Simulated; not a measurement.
# SiC (P6_3mc): the dielectric response by several routes

Aim: the electronic dielectric constant of SiC (P6_3mc) by perturbation theory, a sum over states and the RPA step of G0W0.

Program: an electronic-structure code. Level of theory: linear response on PBE, plane waves, PAW. Results are calculated unless marked as measured.

### 1. Starting point

The structure is hexagonal, space group P6_3mc (No. 186). The conventional cell has a = 3.076 Å, b = 3.076 Å, c = 10.071 Å, α = 90.00°, β = 90.00°, γ = 120.00°. Si has 4 C at 1.88 to 1.89 Å nearest. Nearest to Si lie 4 C at 1.88 to 1.89 Å. Nearest to C lie 4 Si at 1.88 to 1.89 Å. C has 4 Si at 1.88 to 1.89 Å nearest. Farther neighbours are not listed.

The cell and positions are those that the Materials Project relaxed with its own functionals (PBE, PBE+U or r2SCAN), kept fixed. The default PAW set here is soft_2. Its files were made with PBE.

### 2. Response to a homogeneous field

ε∞ sets how strongly the crystal screens. Perturbation theory gives it with local fields and without a sum over empty bands.

This step: dielectric response by perturbation theory, PBE, plane waves, PAW.

Input file input.yaml:

```yaml
crystal:
  lattice:
    - [3.0756941497, 0.0, 0.0]
    - [-1.5378470748, 2.6636292679, 0.0]
    - [0.0, 0.0, 10.07064648]
  atoms:
    - { symbol: Si, position: [0.66666667, 0.33333333, 0.93784198] }
    - { symbol: Si, position: [0.33333333, 0.66666667, 0.43784198] }
    - { symbol: Si, position: [0.0, 0.0, 0.68789438] }
    - { symbol: Si, position: [0.0, 0.0, 0.18789438] }
    - { symbol: C, position: [0.66666667, 0.33333333, 0.74980259] }
    - { symbol: C, position: [0.33333333, 0.66666667, 0.24980259] }
    - { symbol: C, position: [0.0, 0.0, 0.50046005] }
    - { symbol: C, position: [0.0, 0.0, 0.00046005] }
kpoints:
  mp_grid: { grid: [9, 9, 2] }
hamiltonian:
  xc: pbe
scf:
  occupations: { method: fixed }
dielectric: {}
```

Run with:

```bash
$ dft run input.yaml --threads 3 --pin off --max-ram 92160MiB --backend cuda --events-out ev --progress --plain --runs-dir out --devices 1 --max-vram 13GiB
```

Numbers of over 12 decimals in the logs are rounded to 6 here.

The program printed:

```text
GPUs: using 1 of 1 available (devices: 1).
Engine: dft, x86_64-unknown-linux-gnu
Pseudopotentials: kind: paw
Pseudopotential: Si, paw, valence charge 4, recommended cutoff 420 eV (normal), Si.paw
Pseudopotential: C, paw, valence charge 4, recommended cutoff 420 eV (normal), C.paw
Functional definition: PBE
  parameter kappa = 0.804
  parameter beta = 0.066725
  exchange = pbe_x(kappa = kappa, mu = beta*pi^2/3)
  correlation = pbe_c(beta = beta)
device memory: the entry about to start is reckoned to put 1.8 GiB on a device that reports 54.1 GiB free (of which the cap on the GPU budget leaves the run 13.0 GiB)
GPU FFT provider: cuFFT
GPU libraries: cuBLAS 13.8.2, cuFFT 12.4.0, cuSOLVER 12.3.4
Crystal: 8 atoms, lattice volume = 82.504 Å³
Basis set: ecut = 420 eV, 1605 PW (Γ), exchange–correlation on 48×48×144 points (8 copies of the dense FFT grid, shifted against one another)
Bands: 24, of which v1, the nominal top of the filled ones, is band 16 counted from 1 (15 counted from 0)
Symmetry: 12 space group operations
k-points: 50 of 162 (irreducible under 2 space group operations, time reversal used)
Non-local potential: Si, projectors of the file, l = 0: 2, l = 1: 2, l = 2: 2
Non-local potential: C, projectors of the file, l = 0: 2, l = 1: 2, l = 2: 1
PAW form: soft (Blöchl's): semilocal exchange-correlation on the pseudo side does not see the compensation charge
PAW one-centre angular grid: Si, 110 points (default); XC on 64 Gauss nodes
PAW one-centre angular grid: C, 110 points (default); XC on 64 Gauss nodes
Initial density: superposition of atomic densities (neutral atoms: chi_scale 0, normalization atom), corrected by the library's trained network
Initial wavefunctions: pseudopotential atomic-orbital guess
GPU buffer pool allocated for 41472 grid points (all kernels)
GPU transforms: local potential and band sums: pruned to the plane-wave sphere, on 24×24×72
Functional: x = pbe(κ = 0.804, μ = 0.219515), c = pbe(β = 0.066725)
SCF iter   1: F=—  HF=-3548.627537 eV  |F-HF|=—  |Δ(HF+E_count)|=         —  Δρ=2.60e-3  dr2=5.94e-3  ethr=1.77e-3  ⟨swp⟩=4.3  Hψ=5605  notcnv=0  defer=282
preconditioner: auto → none  [insulator: Δε(μ)=2.313 eV  Ē_g=11.968 eV  n_scr=6 (ndim 8)  ℏωp=23.1 eV  f_vac=0.000  ε∞_Penn≈4.7]
SCF iter   2: F=—  HF=-3548.627100 eV  |F-HF|=—  |Δ(HF+E_count)|=   4.37e-4  Δρ=9.64e-4  dr2=4.39e-4  ethr=1.86e-5  ⟨swp⟩=2.5  Hψ=2468  notcnv=0  defer=300
SCF iter   3: F=—  HF=-3548.627176 eV  |F-HF|=—  |Δ(HF+E_count)|=   7.55e-5  Δρ=4.29e-4  dr2=6.40e-5  ethr=1.37e-6  ⟨swp⟩=2.0  Hψ=1734  notcnv=0  defer=300
SCF iter   4: F=—  HF=-3548.627293 eV  |F-HF|=—  |Δ(HF+E_count)|=   1.17e-4  Δρ=1.62e-4  dr2=2.32e-5  ethr=2.00e-7  ⟨swp⟩=2.0  Hψ=1815  notcnv=0  defer=271
SCF iter   5: F=—  HF=-3548.627293 eV  |F-HF|=—  |Δ(HF+E_count)|=   3.80e-7  Δρ=3.08e-5  dr2=3.75e-7  ethr=7.25e-8  ⟨swp⟩=2.2  Hψ=1673  notcnv=0  defer=200
SCF iter   6: F=—  HF=-3548.627239 eV  |F-HF|=—  |Δ(HF+E_count)|=   5.39e-5  Δρ=7.57e-6  dr2=5.94e-8  ethr=1.17e-9  ⟨swp⟩=2.0  Hψ=1897  notcnv=0  defer=154
SCF iter   7: F=—  HF=-3548.627239 eV  |F-HF|=—  |Δ(HF+E_count)|=   3.41e-8  Δρ=2.50e-6  dr2=7.49e-9  ethr=1.86e-10  ⟨swp⟩=2.1  Hψ=1656  notcnv=0  defer=154
SCF iter   8: F=—  HF=-3548.627239 eV  |F-HF|=—  |Δ(HF+E_count)|=   2.76e-9  Δρ=8.71e-7  dr2=3.83e-10  ethr=2.34e-11  ⟨swp⟩=2.0  Hψ=1591  notcnv=0  defer=154
SCF iter   9: F=-3548.627239 eV  HF=-3548.627239 eV  |F-HF|=9.55e-12  |Δ(HF+E_count)|=  8.89e-10  Δρ=9.17e-8  dr2=4.82e-12  ethr=1.00e-12  ⟨swp⟩=9.4  Hψ=5067  notcnv=0
SCF 1 converged in 9 iterations: F = -3548.627239 eV  dr2 = 4.82e-12
  greatest PAW one-centre occupation: 0.646 electrons in one spin orbital (limit 2), on the C atom at site 5 (counted from 0), in its partial waves of l = 0
the response reads at least the filled bands of the reference SCF and the lowest empty band at each k-point, and that SCF's band table does not vouch for those bands. The notice of the band table in this run's record says why
device memory: the entry about to start is reckoned to put 0.4 GiB on a device that reports 54.0 GiB free (of which the cap on the GPU budget leaves the run 13.0 GiB)
NSCF: frozen V_eff on 1 k-points
device memory: the entry about to start is reckoned to put 0.4 GiB on a device that reports 54.0 GiB free (of which the cap on the GPU budget leaves the run 13.0 GiB)
NSCF: frozen V_eff on 1 k-points
device memory: the entry about to start is reckoned to put 0.4 GiB on a device that reports 54.0 GiB free (of which the cap on the GPU budget leaves the run 13.0 GiB)
NSCF: frozen V_eff on 1 k-points
device memory: the entry about to start is reckoned to put 0.4 GiB on a device that reports 54.0 GiB free (of which the cap on the GPU budget leaves the run 13.0 GiB)
NSCF: frozen V_eff on 1 k-points
device memory: the entry about to start is reckoned to put 0.1 GiB on a device that reports 54.0 GiB free (of which the cap on the GPU budget leaves the run 13.0 GiB)
device memory: the entry about to start is reckoned to put 1.4 GiB on a device that reports 54.0 GiB free (of which the cap on the GPU budget leaves the run 13.0 GiB)
DFPT response loops at Γ: preconditioner auto → Resta (q_TF=auto, 2.330 Å⁻¹)  ε∞=5.1 (no band partly filled); β = 1.00, the filter's whole step (`scf.mixing.beta` (0.50) is not read by the response loops at its default; to damp them type it under 1.00, their step now; it binds the ground state too); Broyden in place of MSR1
── the response to a field inside a basis, on 12×12×4 k-points: an SCF that follows is theirs, and a resumed run solves both again ──
device memory: the entry about to start is reckoned to put 0.3 GiB on a device that reports 56.8 GiB free (of which the cap on the GPU budget leaves the run 13.0 GiB)
GPU FFT provider: cuFFT
GPU libraries: cuBLAS 13.8.2, cuFFT 12.4.0, cuSOLVER 12.3.4
Bands: 17, of which v1, the nominal top of the filled ones, is band 16 counted from 1 (15 counted from 0)
k-points: 84 of 576 (irreducible under 4 space group operations, time reversal used)
Initial density: handed on by an earlier stage of this run
Initial wavefunctions: pseudopotential atomic-orbital guess (no wavefunctions were taken with the density)
GPU buffer pool allocated for 41472 grid points (all kernels)
GPU transforms: band sums: pruned to the plane-wave sphere, on 24×24×72
Eigensolver: Dense (84 Hₖ)
SCF iter   1: F=—  HF=-3548.615579 eV  |F-HF|=—  |Δ(HF+E_count)|=         —  Δρ=1.94e-4  dr2=7.15e-6  ethr=1.00e-1
preconditioner: auto → none  [insulator: Δε(μ)=2.375 eV  Ē_g=9.818 eV  n_scr=6 (ndim 8)  ℏωp=23.1 eV  f_vac=0.000  ε∞_Penn≈6.5]
SCF iter   2: F=—  HF=-3548.615584 eV  |F-HF|=—  |Δ(HF+E_count)|=   4.97e-6  Δρ=9.42e-5  dr2=1.65e-6  ethr=2.23e-8
SCF iter   3: F=—  HF=-3548.615586 eV  |F-HF|=—  |Δ(HF+E_count)|=   2.09e-6  Δρ=1.98e-5  dr2=5.09e-7  ethr=5.14e-9
SCF iter   4: F=-3548.615586 eV  HF=-3548.615586 eV  |F-HF|=4.99e-9  |Δ(HF+E_count)|=   1.25e-7  Δρ=3.98e-6  dr2=1.38e-8  ethr=1.59e-9
SCF 1 converged in 4 iterations: F = -3548.615586 eV  dr2 = 1.38e-8
device memory: the entry about to start is reckoned to put 0.1 GiB (of the 0.2 GiB reckoned in all, the device holds 0.1 GiB already) on a device that reports 61.0 GiB free (of which the cap on the GPU budget leaves the run 12.9 GiB)
device memory: the entry about to start is reckoned to put 2.2 GiB on a device that reports 63.4 GiB free (of which the cap on the GPU budget leaves the run 12.9 GiB)
DFPT response loops at Γ: preconditioner auto → Resta (q_TF=auto, 2.330 Å⁻¹)  ε∞=5.0 (no band partly filled); β = 1.00, the filter's whole step (`scf.mixing.beta` (0.50) is not read by the response loops at its default; to damp them type it under 1.00, their step now; it binds the ground state too); Broyden in place of MSR1
SCF converged after 9 iterations
Free energy (F): -3548.627239 eV
Harris-Foulkes:  -3548.627239 eV  (|F-HF|=9.55e-12)
Internal energy: -3548.627239 eV  (E = F + TS)
E sigma→0 (E₀):  -3548.627239 eV
Fermi energy:    9.587907 eV
--- Per-component energies (eV) ---
  E_band       = 115.786382
  E_kinetic    = 543.620004
  E_local      = -418.480486  (includes V_loc(G=0)·N_el)
  E_nonlocal   = 207.505034
  E_hartree    = 128.946447
  E_xc         = -422.294643
  E_vxc        = -437.851114  (∫ρ·V_xc dr)
  E_paw        = -2448.402341  (= ΣΔE_a)
  E_vpaw       = -36.900003  (= ΣTr[D̂ρ^β])
  E_aug_tail   = 0.000057  (compensation charges beyond the density's cutoff)
  E_ewald      = -1139.521310
  E_smearing   = -0.000000  (= −TS)
  E_closure    = -0.000000  (closes the sum)
  Σ components = -3548.627239   (vs F -3548.627239, Δ=0.00e0)
--- Band table (eV; the first three rows and the last of 50) ---
  k-point 0: bands = [... 12 lower, 9.0044, 9.5355, 9.5879, 9.5879, 14.6983, 15.2771, 15.8902, 15.9222, ... 4 higher]
  k-point 1: bands = [... 12 lower, 9.3816, 9.3816, 9.3816, 9.3816, 14.9068, 14.9068, 16.3647, 16.3648, ... 4 higher]
  k-point 2: bands = [... 12 lower, 8.7119, 8.8201, 9.3912, 9.4893, 14.9726, 15.6106, 15.6528, 16.2367, ... 4 higher]
  k-point 49: bands = [... 12 lower, 6.3824, 6.3824, 8.1936, 8.1936, 13.8960, 13.8960, 15.1133, 15.1133, ... 4 higher]
--- Dielectric response (ions clamped): 3 representative field directions + reference, inside a basis on a mesh of 576 k-points (Σ response iterations 12) ---
  ε∞ (high-frequency dielectric tensor):
        6.976797     0.000000     0.000000
        0.000000     6.976797    -0.000000
        0.000000    -0.000000     7.278330
  Born effective charges Z* (e; rows j = field, columns β = displacement):
    site 0:
         2.69129    0.00000    0.00000
         0.00000    2.69129   -0.00000
         0.00000   -0.00000    2.65032
    site 1:
         2.69129    0.00000    0.00000
         0.00000    2.69129   -0.00000
         0.00000   -0.00000    2.65032
    site 2:
         2.69874    0.00000    0.00000
         0.00000    2.69874   -0.00000
         0.00000   -0.00000    2.93242
    site 3:
         2.69874    0.00000    0.00000
         0.00000    2.69874   -0.00000
         0.00000   -0.00000    2.93242
    site 4:
        -2.71693   -0.00000   -0.00000
        -0.00000   -2.71693    0.00000
        -0.00000    0.00000   -2.75482
    site 5:
        -2.71693   -0.00000   -0.00000
        -0.00000   -2.71693    0.00000
        -0.00000    0.00000   -2.75482
    site 6:
        -2.67310   -0.00000   -0.00000
        -0.00000   -2.67310    0.00000
        -0.00000    0.00000   -2.82792
    site 7:
        -2.67310   -0.00000   -0.00000
        -0.00000   -2.67310    0.00000
        -0.00000    0.00000   -2.82792
  Z* charge neutrality: 3.164e-3 e pre-enforcement
  solved inside a basis spanned on kpoints, on 12×12×4 k-points, its susceptibility summed on 14×14×4: ε∞ is read to err by 2.5e-2, Z* by 1.2e-2 e (field_mesh: kpoints solves on kpoints); Z* is corrected for what the basis lacks
```

Run time: 32 s. Hardware: 1 × NVIDIA H100 80GB HBM3 (shared by 6 runs) with 3 threads of AMD EPYC 7R13 (Zen 3), shared host; peak memory 2.1 GiB; 53 s of CPU time.

Numbers from this step:

```
stated error of ε∞ : 0.025
```

One over ε∞ averages 0.14, under the quarter of exact exchange in PBE0, which by this rule of thumb may open the gap too far.

High-frequency dielectric tensor:

```
6.98 0.00 0.00
0.00 6.98 0.00
0.00 0.00 7.28
```

Born effective charge (e), principal values of the symmetric part by kind of site:

```csv
atom,atoms with these values,low,middle,high,mean
Si1,2,2.65,2.69,2.69,2.68
Si3,2,2.70,2.70,2.93,2.78
C5,2,-2.75,-2.72,-2.72,-2.73
C7,2,-2.83,-2.67,-2.67,-2.72
```

In full for C7:

```
-2.67  0.00  0.00
 0.00 -2.67  0.00
 0.00  0.00 -2.83
```

### 3. Independent-particle spectrum

The independent-particle spectrum shows where the oscillator strength lies, before excitons and local fields.

This step: independent-particle optics on PBE, plane waves, PAW.

Changes to input.yaml since step 2:

```diff
@@ -15,3 +15,3 @@
 kpoints:
-  mp_grid: { grid: [9, 9, 2] }
+  mp_grid: { grid: [12, 12, 2] }
 hamiltonian:
@@ -20,2 +20,4 @@
   occupations: { method: fixed }
-dielectric: {}
+  n_extra_bands: 56
+output:
+  optics: { e_range: [0, 25], de: 0.1, sigma: 0.2 }
```

The program printed:

```text
[...]
GPUs: using 1 of 1 available (devices: 1).
[...]
GPU FFT provider: cuFFT
GPU libraries: cuBLAS 13.8.2, cuFFT 12.4.0, cuSOLVER 12.3.4
Crystal: 8 atoms, lattice volume = 82.504 Å³
Basis set: ecut = 420 eV, 1605 PW (Γ)
Bands: 72, of which v1, the nominal top of the filled ones, is band 16 counted from 1 (15 counted from 0)
Symmetry: 12 space group operations
[...]
k-points: 38 of 288
[...]
GPU buffer pool allocated for 41472 grid points (all kernels)
[...]
SCF iter   1: F=—  HF=-3548.628565 eV  |F-HF|=—  |Δ(HF+E_count)|=         —  Δρ=2.67e-3  dr2=6.27e-3  ethr=1.77e-3  ⟨swp⟩=4.2  Hψ=9955  notcnv=0  defer=2042
[...]
SCF iter   9: F=-3548.628035 eV  HF=-3548.628035 eV  |F-HF|=6.82e-12  |Δ(HF+E_count)|=  4.64e-10  Δρ=9.75e-8  dr2=5.42e-12  ethr=1.00e-12  ⟨swp⟩=10.5  Hψ=19710  notcnv=0
SCF 1 converged in 9 iterations: F = -3548.628035 eV  dr2 = 5.42e-12
[...]
Optics k sum: 0 of 38 k-points
Optics k sum: 2 of 38 k-points
[...]
Optics k sum: 38 of 38 k-points
[...]
SCF converged after 9 iterations
Free energy (F): -3548.628035 eV
[...]
Internal energy: -3548.628035 eV  (E = F + TS)
E sigma→0 (E₀):  -3548.628035 eV
Fermi energy:    9.587671 eV
[...]
--- Band table (eV; the first three rows and the last of 38) ---
  k-point 0: bands = [... 12 lower, 9.0041, 9.5353, 9.5877, 9.5877, 14.6981, 15.2770, 15.8900, 15.9220, ... 52 higher]
  k-point 1: bands = [... 12 lower, 9.3814, 9.3814, 9.3814, 9.3814, 14.9067, 14.9067, 16.3646, 16.3646, ... 52 higher]
  k-point 2: bands = [... 12 lower, 8.8310, 9.1336, 9.4546, 9.5369, 15.0353, 15.5795, 15.8104, 16.1043, ... 52 higher]
  k-point 37: bands = [... 12 lower, 6.8335, 6.8335, 7.1356, 7.1356, 12.8305, 12.8305, 16.2777, 16.2777, ... 52 higher]
```

Elapsed: 55 s, on 1 × NVIDIA H100 80GB HBM3 (shared by 6 runs) with 3 threads; peak memory 1.5 GiB.

This step gave:

```yaml
eps_infinity_without_local_fields_xx_yy_zz: 7.216, 7.216, 7.508
electrons_in_the_f_sum_xx_yy_zz: 27.66, 27.66, 27.65
bands_in_the_explicit_sum_the_static_value_is_completed_to_all_bands: 72
```

The sum gives ε∞ = 7.22 and 7.51 without local fields.

[end of part 1 of 2]

[Paths, hosts, dates, memory and timing lines, banners, echoed tables and standing remarks are left out of the program output.]

[Logs are printed without paths, hosts, clocks, repeated set-up lines and the standing remarks that a program may print on its own settings, such as how far it seeks lower states.]

[Runs of the session that timed out or met a known fault of the program may be left out.]

[Cells called generated may have been cut or substituted from an entry of the Crystallography Open Database or the Materials Project.]

[Hosts, paths, dates, database ids (printed as entryN), source tags and the programs' standing remarks are cut or masked in the printed files.]
